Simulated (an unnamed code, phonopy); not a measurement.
# BeGe (hypothetical): pressure against volume, fitted and tested on a withheld row

System: BeGe (hypothetical), 1 Be and 1 Ge in the cell, space group P4/mmm. From the study “Grüneisen parameters and expansion of BeGe (hypothetical, P4/mmm)”.

Method: DFT PBEsol, scalar-relativistic, plane waves, PAW (unnamed code). Settings shared by all rows: cutoff 420 eV. Imaginary modes appear at V/V0 = 0.97, 0.985, 1, 1.015, 1.03 and 1.05, so too few stable volumes remain for a free-energy fit. In a metal soft modes also hang on the k-mesh and the smearing, which were not converged here.

Computed values, one withheld:

```
volume (Å³/atom)  pressure (GPa)
            12.9           2.929
            13.1               ?
          13.299          -0.004
          13.498          -1.317
          13.698          -2.535
          13.964          -4.023
```

Fit the rows given and predict the pressure at volume = 13.1 Å³/atom.

**Law.** The bulk modulus is B = −dP/d ln V, and it changes with volume, so the pressure is fitted as a parabola in u = ln(V/13.498). In symbols, P = c0 + c1 u + c2 u², with pressure in GPa.

**Fit.** Least squares on 5 rows gives c0 = -1.31525, c1 = -85.7043 and c2 = 175.476.

```
volume (Å³/atom)          u  computed      fit  computed − fit
            12.9  -0.045314     2.929   2.9287          0.0003
          13.299  -0.014853    -0.004  -0.0036         -0.0004
          13.498          0    -1.317  -1.3153         -0.0017
          13.698   0.014708    -2.535  -2.5379          0.0029
          13.964   0.033941    -4.023  -4.0220         -0.0010
```

At V = 13.498, where u = 0, the slope gives B = −dP/d ln V = 85.7 GPa. The fit crosses zero pressure at u = -0.0149, V = 13.3 Å³/atom.

**Prediction.** At volume = 13.1 Å³/atom, u = -0.029929, so the law predicts 1.4070 GPa. The computed value is 1.410 GPa, 0.0030 above the prediction (0.2 % of it). The row lies between fitted rows, so this is an interpolation. The miss is 1.9 times the rms residual of the fit, 0.0016.

Wall times in the study that this comes from, which may hold more runs than are used here (unnamed code, PBEsol, BeGe, 2 atoms, cutoff 420 eV), all on 4 threads of Arm Neoverse V1, shared host:

| run | k-mesh | q-mesh | runs | wall time |
| --- | --- | --- | --- | --- |
| SCF | 8×8×6 | – | 1 | 0.62 s |
| cell relaxation | 8×8×6 | – | 1 | 2.5 s |
| cell relaxation | 16×16×12 | – | 7 | 6.8 to 7.5 s each |
| DFPT phonons | 16×16×12 | 4×4×4 | 6 | 8.9 to 9.3 min each |

[Logs are printed without paths, hosts, clocks, repeated set-up lines and the standing remarks that a program may print on its own settings, such as how far it seeks lower states.]

[Hosts, paths, dates, database ids (printed as entryN), source tags and the programs' standing remarks are cut or masked in the printed files.]

[A step with changed settings may run another functional than the one named; its input shows which.]
